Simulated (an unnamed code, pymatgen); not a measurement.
# Powder indexing, worked

The list is the powder pattern of one crystalline phase, taken with neutrons of λ = 1.594 Å (absorption by B left out). Its formula is Ga3B.

The pattern is calculated, not measured: kinematic powder neutron diffraction, constant wavelength, bound coherent scattering lengths of natural elements, Lorentz factor 1/(sin² θ cos θ), nuclear scattering alone (pymatgen; no thermal factor). Listed are lines of intensity 0.1 or more between 5° and 105°.

| 2θ (°) | d (Å) | I |
| --- | --- | --- |
| 25.864 | 3.5612 | 2.2 |
| 36.903 | 2.5182 | 23.0 |
| 41.447 | 2.2523 | 100.0 |
| 45.614 | 2.0561 | 63.1 |
| 53.179 | 1.7806 | 0.6 |
| 60.057 | 1.5926 | 1.0 |
| 66.486 | 1.4539 | 20.1 |
| 69.581 | 1.3968 | 43.8 |
| 72.614 | 1.3460 | 61.8 |
| 78.543 | 1.2591 | 32.8 |
| 84.350 | 1.1871 | 1.0 |
| 90.098 | 1.1262 | 24.7 |
| 92.969 | 1.0990 | 64.7 |
| 95.848 | 1.0738 | 23.7 |
| 101.657 | 1.0280 | 0.6 |

Q: What are the crystal system, the lattice parameters and the possible space groups?

Take 1/d² = (2 sin θ/λ)² for each line. The values are whole multiples N of one number, 0.039425 Å⁻², so the metric is cubic with N = h² + k² + l².

```
 2θ (°)  1/d² (Å⁻²)   N       hkl  a = d√N (Å)
 25.864     0.07885   2       110       5.0364
 36.903     0.15770   4       200       5.0363
 41.447     0.19713   5       210       5.0363
 45.614     0.23655   6       211       5.0364
 53.179     0.31539   8       220       5.0364
 60.057     0.39425  10       310       5.0363
 66.486     0.47309  12       222       5.0364
 69.581     0.51252  13       320       5.0363
 72.614     0.55194  14       321       5.0364
 78.543     0.63079  16       400       5.0364
 84.350     0.70965  18  411, 330       5.0363
 90.098     0.78849  20       420       5.0364
 92.969     0.82791  21       421       5.0364
 95.848     0.86734  22       332       5.0363
101.657     0.94619  24       422       5.0364
```

Cell: a = 5.0364 Å; volume 127.7 Å³.

In the true structure no condition holds for general hkl: the lattice is primitive. Further conditions: hhl: l=2n (conditions on zones mark glide planes, those on rows screw axes). Absences alone leave P-43n and Pm-3n; intensities must choose among them.

In the model, 2 formula units of Ga3B fill the cell, 16.0 Å³ a site, density 5.72 g/cm³.

Structure used (Ga3B, Pm-3n (no. 223)):

```
site  atom    x    y    z
  6c    Ga  1/2  1/4    0
  2a     B  1/2  1/2  1/2
```

The structure is made up (other elements in a known structure type) and was relaxed with DFT (PBE) in that symmetry; it need not be stable.

Run times and hardware (Ga3B), all on 4 threads of Arm Neoverse V1, shared host:

| program | run | level | atoms | k-mesh | cutoff | wall time |
| --- | --- | --- | --- | --- | --- | --- |
| pymatgen | neutron powder pattern | – | – | – | – | 1.6 s |
| unnamed code | cell relaxation | PBE | 8 | 6×6×6 | 420 eV | 9.4 s |

[Logs are printed without paths, hosts, clocks, repeated set-up lines and the standing remarks that a program may print on its own settings, such as how far it seeks lower states.]

[A formula made up here can match a known compound.]
